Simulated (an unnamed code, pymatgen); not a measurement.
**Indexing a powder pattern**

A single-phase powder gives the lines below with neutrons of λ = 2.0775 Å (absorption by Ir left out). Its formula is IrSr1.8S4. Its calculated density is 4.84 g/cm³.

Simulated with pymatgen: kinematic powder neutron diffraction, constant wavelength, bound coherent scattering lengths of natural elements, Lorentz factor 1/(sin² θ cos θ), nuclear scattering alone; isotropic B of 0.74 Å² (Ir), 0.77 Å² (Sr) and 1.38 Å² (S). Listed are lines of intensity 0.1 or more between 0° and 80°.

```
2θ (°)      I
15.701   50.0
27.051   19.7
31.706    0.4
35.316   97.9
36.884   89.6
48.184   47.3
48.379   45.0
49.412   16.9
53.151  100.0
55.778   17.6
60.639    8.6
62.351   45.9
63.226    0.4
63.713    0.2
65.437   66.4
66.233   13.6
74.547   45.6
74.698   86.0
78.294   10.5
78.497   52.9
```

**Task.** Index the lines, give the cell and say what the absences tell of the space group.

A cell with tetragonal axes accounts for every line: 1/d² = (h² + k²)/a² + l²/c². Least squares over the listed lines gives 1/a² = 0.046373 and 1/c² = 0.004322 Å⁻².

| 2θ (°) | 1/d² obs | hkl | 1/d² calc |
| --- | --- | --- | --- |
| 15.701 | 0.01729 | 002 | 0.01729 |
| 27.051 | 0.05069 | 101 | 0.05069 |
| 31.706 | 0.06916 | 004 | 0.06916 |
| 35.316 | 0.08528 | 103 | 0.08527 |
| 36.884 | 0.09275 | 110 | 0.09275 |
| 48.184 | 0.15443 | 105 | 0.15443 |
| 48.379 | 0.15561 | 006 | 0.15561 |
| 49.412 | 0.16190 | 114 | 0.16190 |
| 53.151 | 0.18549 | 200 | 0.18549 |
| 55.778 | 0.20278 | 202 | 0.20278 |
| 60.639 | 0.23619 | 211 | 0.23619 |
| 62.351 | 0.24835 | 116 | 0.24835 |
| 63.226 | 0.25465 | 204 | 0.25465 |
| 63.713 | 0.25817 | 107 | 0.25817 |
| 65.437 | 0.27076 | 213 | 0.27076 |
| 66.233 | 0.27664 | 008 | 0.27663 |
| 74.547 | 0.33992 | 215 | 0.33992 |
| 74.698 | 0.34110 | 206 | 0.34110 |
| 78.294 | 0.36937 | 118 | 0.36938 |
| 78.497 | 0.37098 | 220 | 0.37098 |

Cell: a = 4.6438 Å, c = 15.2103 Å; volume 328.0 Å³.

All indices obey h+k+l=2n, so the lattice is body-centred (I). The space group sets no further condition on zones or rows. Absences alone leave I4, I-4, I4/m, I422, I4mm, I-4m2, I-42m and I4/mmm; intensities must choose among them.

Z = ρV/(1.6605 M) = 4.84 × 328.0/(1.6605 × 478.19) = 2.00, so Z = 2.

The pattern was computed from this structure, IrSr₁.₈S₄, I4/mmm (no. 139):

| site | atom | x | y | z | occupancy |
| --- | --- | --- | --- | --- | --- |
| 2a | Ir | 0 | 0 | 0 | 1 |
| 4e | Sr | 0 | 0 | 0.3561 | 0.9 |
| 4e | S | 0 | 0 | 0.1634 | 1 |
| 4c | S | 0 | 1/2 | 0 | 1 |

The structure is made up (other elements in a known structure type) and was relaxed with DFT (PBE) in that symmetry; it need not be stable. For this simulation it was changed by hand, without relaxation: 0.1 of the Sr site 2 is left empty.

Measured cost of the runs behind these results (Sr2IrS4), all on 4 threads of Arm Neoverse V2, shared host:

| program | run | level | atoms | k-mesh | cutoff | wall time |
| --- | --- | --- | --- | --- | --- | --- |
| pymatgen | neutron powder pattern | – | – | – | – | 1 s |
| unnamed code | cell relaxation | PBE | 7 | 8×8×8 | 420 eV | 23 s |

[Logs are printed without paths, hosts, clocks, repeated set-up lines and the standing remarks that a program may print on its own settings, such as how far it seeks lower states.]

[A formula made up here can match a known compound.]
